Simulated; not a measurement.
# V2CF2 monolayer: heat capacity C_V against temperature, fitted and tested on a withheld row

System: V2CF2 monolayer, 1 C, 2 V and 2 F in the cell. Cell as run: a = 2.986, b = 2.986, c = 33.200 Å, angles 90.0, 90.0, 120.0°, 5 atoms. From the study “Lattice dynamics of V2CF2 monolayer”.

Method: DFT PBE, scalar-relativistic, plane waves, PAW; PAW set soft_1. Settings shared by all rows: cutoff 420 eV, 20×20×1 k-mesh, 4×4×1 q-mesh, Methfessel-Paxton occupations, smearing width 0.2 eV, PAW set soft 1. This run has no spin polarisation, although V can carry a moment. Values taken over the cell's volume include its vacuum. The program's warnings: symmetry narrowed by fft grid. The phonon runs are without spin polarisation, although V often carries a moment. In a sheet or slab the interpolated bending branch near Γ is rough, since the rotational sum rule isn't imposed. The starting cell was built on a prototype and not taken from a measurement. These are harmonic frequencies at zero temperature: anharmonic shifts, linewidths and thermal expansion are left out.

Harmonic thermodynamic functions per atom, from the density of states. Interpolated from a 4×4×1 q mesh.

Computed values, one withheld:

```tsv
temperature (K)	heat capacity C_V (J/mol-atom/K)
0	0.00
100	8.40
200	15.96
300	19.55
400	21.45
500	?
600	23.20
700	23.62
800	23.91
900	24.12
1000	24.27
```

Choose a law, fit it, and give the withheld heat capacity C_V (temperature = 500 K).

**Law.** At high temperature the harmonic heat capacity approaches 3R as C_V = 3R (1 − Θ²/20T² + b/T⁴), a parabola in 1/T², with Θ the second-moment Debye temperature. Only rows above 0.85 × 3R are used. In symbols, C_V = c0 + c1 w + c2 w², w = 10⁴/T², with heat capacity C_V in J/mol-atom/K.

**Fit.** Least squares on 6 rows gives c0 = 24.9229, c1 = -67.5209 and c2 = 191.35.

```tsv
temperature (K)	w	computed	fit	computed − fit
400	0.0625	21.45	21.450	0.000
600	0.027778	23.20	23.195	0.005
700	0.020408	23.62	23.625	-0.005
800	0.015625	23.91	23.915	-0.005
900	0.012346	24.12	24.118	0.002
1000	0.01	24.27	24.267	0.003
```

The intercept, 24.92, stands against 3R = 24.94 J/(mol K). From the linear term, Θ = √(−20 × 10⁴ c1 / c0) = 736 K.

**Prediction.** At temperature = 500 K, w = 0.04, so the law predicts 22.528 J/mol-atom/K. The computed value is 22.54 J/mol-atom/K, 0.012 above the prediction (0.1 % of it). The row lies between fitted rows, so this is an interpolation. The miss is 3.2 times the rms residual of the fit, 0.004.

Cost of the run (DFPT phonons, PBE, V2CF2, 5 atoms, k-mesh 20×20×1, cutoff 420 eV, q-mesh 4×4×1): 33 min of wall time on 4 threads of Arm Neoverse V2, shared host.

[Logs are printed without paths, hosts, clocks, repeated set-up lines and the standing remarks that a program may print on its own settings, such as how far it seeks lower states.]

[Hosts, paths, dates, database ids (printed as entryN), source tags and the programs' standing remarks are cut or masked in the printed files.]
